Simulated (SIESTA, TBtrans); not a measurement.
**Transport through 5 atomic layers of AlP(001), P-terminated, between Fe(100) leads (relaxed at zero bias, lead layers held)**

Which level of theory is enough for the transmission of 5 atomic layers of AlP(001), P-terminated, between Fe(100) leads (relaxed at zero bias, lead layers held)? The current runs along the third cell vector; the first and last atoms are layers of the leads.

Main program and level: SIESTA 5.4.2 and TBtrans 5.4.2; PBE, numerical atomic orbitals (DZP), PseudoDojo norm-conserving files converted to PSML; other levels are named step by step, in the first sound run; inputs show where later runs differ.

**1. Set-up**

The cell holds 39 atoms: 34 Fe, 3 P and 2 Al. Cell: a = 4.002 Å, b = 4.002 Å, c = 30.911 Å, α = 90.0°, β = 90.0°, γ = 90.0°. Regions: left electrode layer, 12 atoms (12 Fe); scattering region, 15 atoms (10 Fe, 3 P and 2 Al); right electrode layer, 12 atoms (12 Fe). The structure's axis is c.

**2. Relaxing the channel**

Contact distances set the coupling to the leads, so they are relaxed before any transport step; the lead layers are held so that they stay copies of the electrode cell.

RELAX.fdf reads:

```
SystemLabel RELAX
NumberOfAtoms 39
NumberOfSpecies 3
%block ChemicalSpeciesLabel
  1 26 Fe
  2 15 P
  3 13 Al
%endblock ChemicalSpeciesLabel
LatticeConstant 1.0 Ang
%block LatticeVectors
  4.002224 0.000000 0.000000
  0.000000 4.002224 0.000000
  0.000000 0.000000 30.910825
%endblock LatticeVectors
AtomicCoordinatesFormat Ang
%block AtomicCoordinatesAndAtomicSpecies
  0.000000 0.000000 0.707500 1
  2.001112 2.001112 0.707500 1
  2.001112 0.000000 2.122500 1
  0.000000 2.001112 2.122500 1
  0.000000 0.000000 3.537500 1
  2.001112 2.001112 3.537500 1
  2.001112 0.000000 4.952500 1
  0.000000 2.001112 4.952500 1
  0.000000 0.000000 6.367500 1
  2.001112 2.001112 6.367500 1
  2.001112 0.000000 7.782500 1
  0.000000 2.001112 7.782500 1
  0.000000 0.000000 9.197500 1
  2.001112 2.001112 9.197500 1
  2.001112 0.000000 10.612500 1
  0.000000 2.001112 10.612500 1
  0.000000 0.000000 12.060412 2
  2.001112 0.000000 13.404162 3
  2.001112 2.001112 14.747912 2
  0.000000 2.001112 16.091662 3
  0.000000 0.000000 17.435412 2
  2.001112 0.000000 18.883325 1
  0.000000 2.001112 18.883325 1
  0.000000 0.000000 20.298325 1
  2.001112 2.001112 20.298325 1
  2.001112 0.000000 21.713325 1
  0.000000 2.001112 21.713325 1
  0.000000 0.000000 23.128325 1
  2.001112 2.001112 23.128325 1
  2.001112 0.000000 24.543325 1
  0.000000 2.001112 24.543325 1
  0.000000 0.000000 25.958325 1
  2.001112 2.001112 25.958325 1
  2.001112 0.000000 27.373325 1
  0.000000 2.001112 27.373325 1
  0.000000 0.000000 28.788325 1
  2.001112 2.001112 28.788325 1
  2.001112 0.000000 30.203325 1
  0.000000 2.001112 30.203325 1
%endblock AtomicCoordinatesAndAtomicSpecies
%block DM.InitSpin
  1 2.50
  2 2.50
  3 2.50
  4 2.50
  5 2.50
  6 2.50
  7 2.50
  8 2.50
  9 2.50
  10 2.50
  11 2.50
  12 2.50
  13 2.50
  14 2.50
  15 2.50
  16 2.50
  22 2.50
  23 2.50
  24 2.50
  25 2.50
  26 2.50
  27 2.50
  28 2.50
  29 2.50
  30 2.50
  31 2.50
  32 2.50
  33 2.50
  34 2.50
  35 2.50
  36 2.50
  37 2.50
  38 2.50
  39 2.50
%endblock DM.InitSpin
XC.Functional GGA
XC.Authors PBE
PAO.BasisSize DZP
PAO.EnergyShift 0.01 Ry
PAO.SplitNorm 0.15
Mesh.Cutoff 200 Ry
ElectronicTemperature 1200 K
Spin polarized
MaxSCFIterations 100
SCF.MustConverge false
SCF.DM.Tolerance 0.001
SCF.H.Tolerance 0.01 eV
SCF.Mixer.Method Pulay
SCF.Mixer.Weight 0.1
SCF.Mixer.History 8
WriteMullikenPop 1
%block kgrid.MonkhorstPack
  3 0 0 0.0
  0 3 0 0.0
  0 0 1 0.0
%endblock kgrid.MonkhorstPack
MD.TypeOfRun Broyden
MD.Steps 14
MD.MaxForceTol 0.1 eV/Ang
MD.MaxDispl 0.15 Ang
Geometry.Must.Converge false
WriteForces true
WriteMDXmol true
%block Geometry.Constraints
  atom [1 -- 12]
  atom [28 -- 39]
%endblock Geometry.Constraints
```

Command:

```sh
$ OMP_NUM_THREADS=1 mpirun -n 4 siesta RELAX.fdf > relax.out
```

Output:

```text
[set-up: chosen lines alone; mixer, timer, moment and ruler lines and repeats of a warning are left out throughout]
                           *  WELCOME TO SIESTA  *
reinit: Reading from file RELAX.fdf
reinit: System Label: RELAX
Semicore shell(s) with  8 electrons included in the valence for Fe
%block PAO.Basis                 # Define Basis set
# WARNING: This information might be incomplete!
Fe                    5                    # Species label, number of l-shells
 n=3   0   1                         # n, l, Nzeta
   2.379
   1.000
 n=4   0   2                         # n, l, Nzeta
   6.575      4.796
   1.000      1.000
 n=3   1   1                         # n, l, Nzeta
   2.635
   1.000
 n=4   1   1                         # n, l, Nzeta
   6.575
   1.000
 n=3   2   2                         # n, l, Nzeta
   4.098      2.575
   1.000      1.000
P                     2                    # Species label, number of l-shells
 n=3   0   2                         # n, l, Nzeta
   4.859      3.414
   1.000      1.000
 n=3   1   2 P   1                   # n, l, Nzeta, Polarization, NzetaPol
   6.081      4.321
   1.000      1.000
Al                    2                    # Species label, number of l-shells
 n=3   0   2                         # n, l, Nzeta
   6.130      4.449
   1.000      1.000
 n=3   1   2 P   1                   # n, l, Nzeta, Polarization, NzetaPol
   7.969      5.883
   1.000      1.000
%endblock PAO.Basis
siesta: System type = bulk
initatomlists: Number of atoms, orbitals, and projectors:     39   711   702
redata: Spin configuration                          = collinear
redata: Mesh Cutoff                                 =   200.0000 Ry
redata: Max. number of SCF Iter                     =      100
Total number of electrons:   565.000000
siesta: k-grid: Number of k-points = 5
  [ 1 -- 12 ]
  [ 28 -- 39 ]
                        Begin Broyden opt. move =      0
Attempting to read DM from file... Failed...
InitMesh: MESH = 36 x 36 x 270 = 349920
InitMesh: Mesh cutoff (required, used) =   200.000   210.867 Ry
[...]
iscf     Eharris(eV)        E_KS(eV)     FreeEng(eV)     dDmax    Ef(eV) dHmax(eV)
   scf:    1  -115877.463713  -116413.342618  -116414.639007  0.700480 -2.272434 62.661903
   scf:    2    -3534.247887   -79642.447116   -79644.086286  0.886019 -3.747137**********
   scf:    3   -94962.166573  -114470.064420  -114471.762159  0.902818 -3.267938317.845278
   scf:    4  -115805.906693  -116037.178642  -116038.478482  0.369798 -3.271279 99.208482
   scf:    5  -116644.459540  -116552.432631  -116553.596608  0.247921 -3.490294 33.633016
   scf:    6  -116299.120830  -116494.364442  -116495.548354  0.125824 -3.542234 65.566992
   scf:    7  -116536.841697  -116586.979647  -116588.148665  0.226066 -3.723403 24.985432
   scf:    8  -116469.122770  -116561.758366  -116562.889792  0.141954 -4.173472 50.399301
   scf:    9  -116593.769350  -116605.134785  -116606.324674  0.126124 -4.423746 18.823336
   scf:   10  -116590.077539  -116613.278610  -116614.488626  0.086517 -4.312704 10.586773
   scf:   11  -116611.714010  -116617.621588  -116618.816882  0.086583 -4.498973  8.121423
   scf:   12  -116607.413612  -116615.653012  -116616.836190  0.027834 -4.463376 10.326890
[... 160 or more further cycles, with the geometry moves between them ...]
   scf:    6  -116620.072841  -116618.775950  -116619.849229  0.010014 -4.499538  7.358121
   scf:    7  -116620.630798  -116619.919230  -116620.989031  0.011515 -4.501092  3.553666
   scf:    8  -116620.345546  -116620.180014  -116621.248502  0.006721 -4.501467  2.107576
   scf:    9  -116620.309834  -116620.260539  -116621.328114  0.002326 -4.501832  0.895264
   scf:   10  -116620.272866  -116620.280099  -116621.346852  0.002111 -4.502137  0.160424
   scf:   11  -116620.280802  -116620.280645  -116621.347443  0.000489 -4.502113  0.055856
   scf:   12  -116620.280643  -116620.280673  -116621.347490  0.000153 -4.502086  0.045056
   scf:   13  -116620.280944  -116620.280824  -116621.347546  0.000253 -4.502119  0.030685
   scf:   14  -116620.280712  -116620.280789  -116621.347565  0.000114 -4.502097  0.021209
   scf:   15  -116620.280848  -116620.280831  -116621.347579  0.000109 -4.502112  0.015314
   scf:   16  -116620.280838  -116620.280844  -116621.347575  0.000093 -4.502117  0.014912
   scf:   17  -116620.280857  -116620.280857  -116621.347588  0.000081 -4.502114  0.007079
SCF Convergence by DM+H criterion
max |DM_out - DM_in|         :     0.0000805381
max |H_out - H_in|      (eV) :     0.0070788322
SCF cycle converged after 17 iterations
[...]
siesta: E_KS(eV) =          -116620.2809
[...]
Max    0.088078    constrained
[...]
[... cut ...]
[...]
outcoor: Relaxed atomic coordinates (Ang):
[...]
siesta: Final energy (eV):
siesta:  Band Struct. =  -19956.556720
siesta:       Kinetic =   53573.188207
siesta:       Hartree =  185085.965825
siesta:         Edftu =       0.000000
siesta:       Eso     =       0.000000
siesta:    Ext. field =       0.000000
siesta:         Exch. =  -15766.828973
siesta:         Corr. =    -918.537475
siesta:     Bulk bias =       0.000000
siesta:   Exch.-corr. =  -16685.366448
siesta:  Ion-electron = -426935.613846
siesta:       Ion-ion =   88341.545406
siesta:       Ekinion =       0.000000
siesta: D3 dispersion =       0.000000
siesta:         Total = -116620.280857
siesta:         Fermi =      -4.502114
[...]
WARNING: BASIS_ENTHALPY and BASIS_HARRIS_ENTHALPY files are deprecated. They will be removed in future releases.
[...]
Job completed
Job completed
```

Elapsed: 45 min, on 4 MPI ranks of Arm Neoverse V2, shared host; peak memory 1.2 GiB.

The steps of the relaxation:

| step | energy less that of the first step (eV) |
| --- | --- |
| 1 | 0.0000 |
| 2 | -0.1226 |
| 3 | -0.4835 |
| 4 | -0.4939 |
| 5 | -0.5911 |
| 6 | -0.6013 |
| 7 | -0.6013 |
| 8 | -0.5918 |
| 9 | -0.5956 |
| 10 | -0.6153 |
| 11 | -0.6176 |
| 12 | -0.6175 |

The atoms that moved most (Å):

| atom | dx | dy | dz | length |
| --- | --- | --- | --- | --- |
| P21 | 0.000 | 0.000 | 0.257 | 0.257 |
| P17 | 0.000 | 0.000 | -0.252 | 0.252 |
| Fe15 | 0.000 | 0.000 | 0.093 | 0.093 |
| Fe23 | 0.000 | 0.000 | -0.093 | 0.093 |
| Fe16 | 0.000 | 0.000 | 0.061 | 0.061 |
| Fe22 | 0.000 | 0.000 | -0.049 | 0.049 |
| Fe24 | 0.000 | 0.000 | -0.048 | 0.048 |
| Fe25 | 0.000 | 0.000 | -0.047 | 0.047 |

Final coordinates:

```xyz
39
Lattice="4.0022 0.0000 0.0000 0.0000 4.0022 0.0000 0.0000 0.0000 30.9108" Properties=species:S:1:pos:R:3 pbc="T T T"
Fe    0.0000    0.0000    0.7075
Fe    2.0011    2.0011    0.7075
Fe    2.0011    0.0000    2.1225
Fe    0.0000    2.0011    2.1225
Fe    0.0000    0.0000    3.5375
Fe    2.0011    2.0011    3.5375
Fe    2.0011    0.0000    4.9525
Fe    0.0000    2.0011    4.9525
Fe    0.0000    0.0000    6.3675
Fe    2.0011    2.0011    6.3675
Fe    2.0011    0.0000    7.7825
Fe    0.0000    2.0011    7.7825
Fe    0.0000    0.0000    9.2350
Fe    2.0011    2.0011    9.2378
Fe    2.0011    0.0000   10.7055
Fe    0.0000    2.0011   10.6735
P     0.0000    0.0000   11.8081
Al    2.0011    0.0000   13.3617
P     2.0011    2.0011   14.7483
Al    0.0000    2.0011   16.1350
P     0.0000    0.0000   17.6919
Fe    2.0011    0.0000   18.8339
Fe    0.0000    2.0011   18.7906
Fe    0.0000    0.0000   20.2506
Fe    2.0011    2.0011   20.2517
Fe    2.0011    0.0000   21.6942
Fe    0.0000    2.0011   21.7010
Fe    0.0000    0.0000   23.1283
Fe    2.0011    2.0011   23.1283
Fe    2.0011    0.0000   24.5433
Fe    0.0000    2.0011   24.5433
Fe    0.0000    0.0000   25.9583
Fe    2.0011    2.0011   25.9583
Fe    2.0011    0.0000   27.3733
Fe    0.0000    2.0011   27.3733
Fe    0.0000    0.0000   28.7883
Fe    2.0011    2.0011   28.7883
Fe    2.0011    0.0000   30.2033
Fe    0.0000    2.0011   30.2033
```

Numbers from this step:

- free energy: -116621.3476 eV
- Fermi energy: -4.502 eV
- orbitals: 711
- largest force component on a free atom: 0.08808 eV/Å
- geometry steps: 13

Mulliken moment by element, in μB:

| element | atoms | mean | spread (r.m.s.) | least | largest |
| --- | --- | --- | --- | --- | --- |
| Fe | 34 | 2.25 | 0.11 | 1.91 | 2.42 |
| P | 3 | -0.07 | 0.04 | -0.09 | -0.01 |
| Al | 2 | -0.06 | 0.00 | -0.06 | -0.06 |

The atoms farthest from the mean of their element:

| atom | x, y, z (Å) | Mulliken moment (μB) |
| --- | --- | --- |
| Fe23 | 0.00, 2.00, 18.79 | 1.91 |
| Fe15 | 2.00, 0.00, 10.71 | 1.92 |
| Fe13 | 0.00, 0.00, 9.23 | 2.42 |
| Fe14 | 2.00, 2.00, 9.24 | 2.41 |
| Fe24 | 0.00, 0.00, 20.25 | 2.40 |
| Fe25 | 2.00, 2.00, 20.25 | 2.39 |
| Fe26 | 2.00, 0.00, 21.69 | 2.37 |
| Fe12 | 0.00, 2.00, 7.78 | 2.36 |

The path lists 12 of the run's 13 geometries; the energy of the last one is missing from the table. From the first geometry to the last the energy changes by -0.616 eV.

**3. The electrode**

This step: PBE, numerical atomic orbitals (DZP), PseudoDojo norm-conserving files converted to PSML; periodic bulk run (SIESTA 5.4.2).

System of this step: principal layer of the lead. The cell holds 12 atoms: 12 Fe. Its edges and angles: a = 4.002 Å, b = 4.002 Å, c = 8.490 Å, α = 90.0°, β = 90.0°, γ = 90.0°. The structure's axis is c.

The half-infinite leads enter through self-energies, which come from the Hamiltonian of one bulk principal layer. This run also gives the lead's Fermi level, to which the junction is matched.

ELEC.fdf reads:

```
SystemLabel ELEC
NumberOfAtoms 12
NumberOfSpecies 3
%block ChemicalSpeciesLabel
  1 26 Fe
  2 15 P
  3 13 Al
%endblock ChemicalSpeciesLabel
LatticeConstant 1.0 Ang
%block LatticeVectors
  4.002224 0.000000 0.000000
  0.000000 4.002224 0.000000
  0.000000 0.000000 8.490000
%endblock LatticeVectors
AtomicCoordinatesFormat Ang
%block AtomicCoordinatesAndAtomicSpecies
  0.000000 0.000000 0.707500 1
  2.001112 2.001112 0.707500 1
  2.001112 0.000000 2.122500 1
  0.000000 2.001112 2.122500 1
  0.000000 0.000000 3.537500 1
  2.001112 2.001112 3.537500 1
  2.001112 0.000000 4.952500 1
  0.000000 2.001112 4.952500 1
  0.000000 0.000000 6.367500 1
  2.001112 2.001112 6.367500 1
  2.001112 0.000000 7.782500 1
  0.000000 2.001112 7.782500 1
%endblock AtomicCoordinatesAndAtomicSpecies
%block DM.InitSpin
  1 2.50
  2 2.50
  3 2.50
  4 2.50
  5 2.50
  6 2.50
  7 2.50
  8 2.50
  9 2.50
  10 2.50
  11 2.50
  12 2.50
%endblock DM.InitSpin
XC.Functional GGA
XC.Authors PBE
PAO.BasisSize DZP
PAO.EnergyShift 0.01 Ry
PAO.SplitNorm 0.15
Mesh.Cutoff 300 Ry
ElectronicTemperature 300 K
Spin polarized
MaxSCFIterations 200
SCF.MustConverge true
SCF.DM.Tolerance 0.0001
SCF.H.Tolerance 0.001 eV
SCF.Mixer.Method Pulay
SCF.Mixer.Weight 0.05
SCF.Mixer.History 10
WriteMullikenPop 1
%block kgrid.MonkhorstPack
  6 0 0 0.0
  0 6 0 0.0
  0 0 12 0.0
%endblock kgrid.MonkhorstPack
Diag.ParallelOverK true
TS.HS.Save true
TS.DE.Save true
```

Command:

```sh
$ OMP_NUM_THREADS=1 mpirun -n 4 siesta ELEC.fdf > periodic.lead.out
```

Output:

```text
[set-up: chosen lines alone; mixer, timer, moment and ruler lines and repeats of a warning are left out throughout]
                           *  WELCOME TO SIESTA  *
reinit: Reading from file ELEC.fdf
reinit: System Label: ELEC
Semicore shell(s) with  8 electrons included in the valence for Fe
%block PAO.Basis                 # Define Basis set
# WARNING: This information might be incomplete!
Fe                    5                    # Species label, number of l-shells
 n=3   0   1                         # n, l, Nzeta
   2.379
   1.000
 n=4   0   2                         # n, l, Nzeta
   6.575      4.796
   1.000      1.000
 n=3   1   1                         # n, l, Nzeta
   2.635
   1.000
 n=4   1   1                         # n, l, Nzeta
   6.575
   1.000
 n=3   2   2                         # n, l, Nzeta
   4.098      2.575
   1.000      1.000
P                     2                    # Species label, number of l-shells
 n=3   0   2                         # n, l, Nzeta
   4.859      3.414
   1.000      1.000
 n=3   1   2 P   1                   # n, l, Nzeta, Polarization, NzetaPol
   6.081      4.321
   1.000      1.000
Al                    2                    # Species label, number of l-shells
 n=3   0   2                         # n, l, Nzeta
   6.130      4.449
   1.000      1.000
 n=3   1   2 P   1                   # n, l, Nzeta, Polarization, NzetaPol
   7.969      5.883
   1.000      1.000
%endblock PAO.Basis
siesta: System type = bulk
initatomlists: Number of atoms, orbitals, and projectors:     12   228   216
redata: Spin configuration                          = collinear
redata: Mesh Cutoff                                 =   300.0000 Ry
redata: Max. number of SCF Iter                     =      200
Total number of electrons:   192.000000
siesta: k-grid: Number of k-points = 240
Attempting to read DM from file... Failed...
InitMesh: MESH = 48 x 48 x 90 = 207360
InitMesh: Mesh cutoff (required, used) =   300.000   310.579 Ry
[...]
iscf     Eharris(eV)        E_KS(eV)     FreeEng(eV)     dDmax    Ef(eV) dHmax(eV)
   scf:    1   -40762.544081   -40880.024378   -40880.044632  0.476483 -2.216763 11.382260
   scf:    2   -40898.019531   -40889.247232   -40889.270209  0.043754 -2.578233  9.795123
   scf:    3   -40921.510044   -40915.604597   -40915.634112  0.238028 -4.828814  0.719027
   scf:    4   -40915.301884   -40915.642905   -40915.673283  0.023553 -4.565821  0.839085
   scf:    5   -40916.151918   -40915.890375   -40915.919462  0.038022 -4.657958  0.258410
   scf:    6   -40915.930461   -40915.914715   -40915.943966  0.004598 -4.704179  0.086423
   scf:    7   -40915.912724   -40915.917021   -40915.946484  0.008987 -4.748558  0.094943
   scf:    8   -40915.920448   -40915.919675   -40915.948928  0.001899 -4.727437  0.006093
   scf:    9   -40915.919744   -40915.919717   -40915.948949  0.000374 -4.728398  0.003354
   scf:   10   -40915.919711   -40915.919714   -40915.948948  0.000023 -4.728473  0.003535
   scf:   11   -40915.919717   -40915.919715   -40915.948949  0.000012 -4.728468  0.003492
   scf:   12   -40915.919753   -40915.919735   -40915.948951  0.000126 -4.727093  0.000810
mix: Pulay -- inversion failed, > SVD [rank/size] 7 / 9
   scf:   13   -40915.919733   -40915.919734   -40915.948951  0.000009 -4.727110  0.000733
SCF Convergence by DM+H criterion
max |DM_out - DM_in|         :     0.0000090428
max |H_out - H_in|      (eV) :     0.0007326963
SCF cycle converged after 13 iterations
[...]
siesta: E_KS(eV) =           -40915.9197
[...]
Max    0.000000    constrained
[...]
siesta: Final energy (eV):
siesta:  Band Struct. =   -6998.887456
siesta:       Kinetic =   18810.430183
siesta:       Hartree =    9997.167216
siesta:         Edftu =       0.000000
siesta:       Eso     =       0.000000
siesta:    Ext. field =       0.000000
siesta:         Exch. =   -5493.551747
siesta:         Corr. =    -315.207046
siesta:     Bulk bias =       0.000000
siesta:   Exch.-corr. =   -5808.758793
siesta:  Ion-electron =  -39971.668689
siesta:       Ion-ion =  -23943.089651
siesta:       Ekinion =       0.000000
siesta: D3 dispersion =       0.000000
siesta:         Total =  -40915.919734
siesta:         Fermi =      -4.727110
[...]
WARNING: BASIS_ENTHALPY and BASIS_HARRIS_ENTHALPY files are deprecated. They will be removed in future releases.
[...]
Mulliken Atomic Populations:
Atom #   charge [q] valence [e]      Sz [e]  Species
     1     0.000000   16.000000    2.223468  Fe
     2     0.000000   16.000000    2.223468  Fe
     3     0.000000   16.000000    2.223468  Fe
     4    -0.000000   16.000000    2.223468  Fe
     5     0.000000   16.000000    2.223468  Fe
     6    -0.000000   16.000000    2.223468  Fe
     7     0.000000   16.000000    2.223468  Fe
     8    -0.000000   16.000000    2.223468  Fe
     9     0.000000   16.000000    2.223468  Fe
    10    -0.000000   16.000000    2.223468  Fe
    11    -0.000000   16.000000    2.223468  Fe
    12    -0.000000   16.000000    2.223468  Fe
-------------------------------------------
 Total    -0.000000               26.681613
[...]
Job completed
Job completed
```

The job ended after 82 s (4 MPI ranks; peak memory 0.94 GiB).

This step gave:

```
free energy                                    : -40915.9490 eV
Fermi energy                                   : -4.727 eV
orbitals                                       : 228
largest coupling past the next principal layer : 0 eV
```

Mulliken moment by atom:

| atom | Mulliken moment (μB) |
| --- | --- |
| Fe1 | 2.22 |
| Fe2 | 2.22 |
| Fe3 | 2.22 |
| Fe4 | 2.22 |
| Fe5 | 2.22 |
| Fe6 | 2.22 |
| Fe7 | 2.22 |
| Fe8 | 2.22 |
| Fe9 | 2.22 |
| Fe10 | 2.22 |
| Fe11 | 2.22 |
| Fe12 | 2.22 |

SIESTA lists orbital radii in bohr. The longest on the lead's atoms, 6.58 bohr, is 3.48 Å, so two such orbitals overlap up to 6.96 Å; the nearest atoms of layers two apart are 10.11 Å apart. The projectors of the pseudopotentials let the Hamiltonian reach a little farther than the overlap.

A principal layer may touch only the next one. The stored Hamiltonian has no element past the next layer.

[end of part 1 of 3]

[Logs are printed without paths, hosts, clocks, repeated set-up lines and the standing remarks that a program may print on its own settings, such as how far it seeks lower states.]

[Hosts, paths, dates, database ids (printed as entryN), source tags and the programs' standing remarks are cut or masked in the printed files.]

[The hand estimate by Mott's formula is printed only where it lies within 25 % of the full integral.]
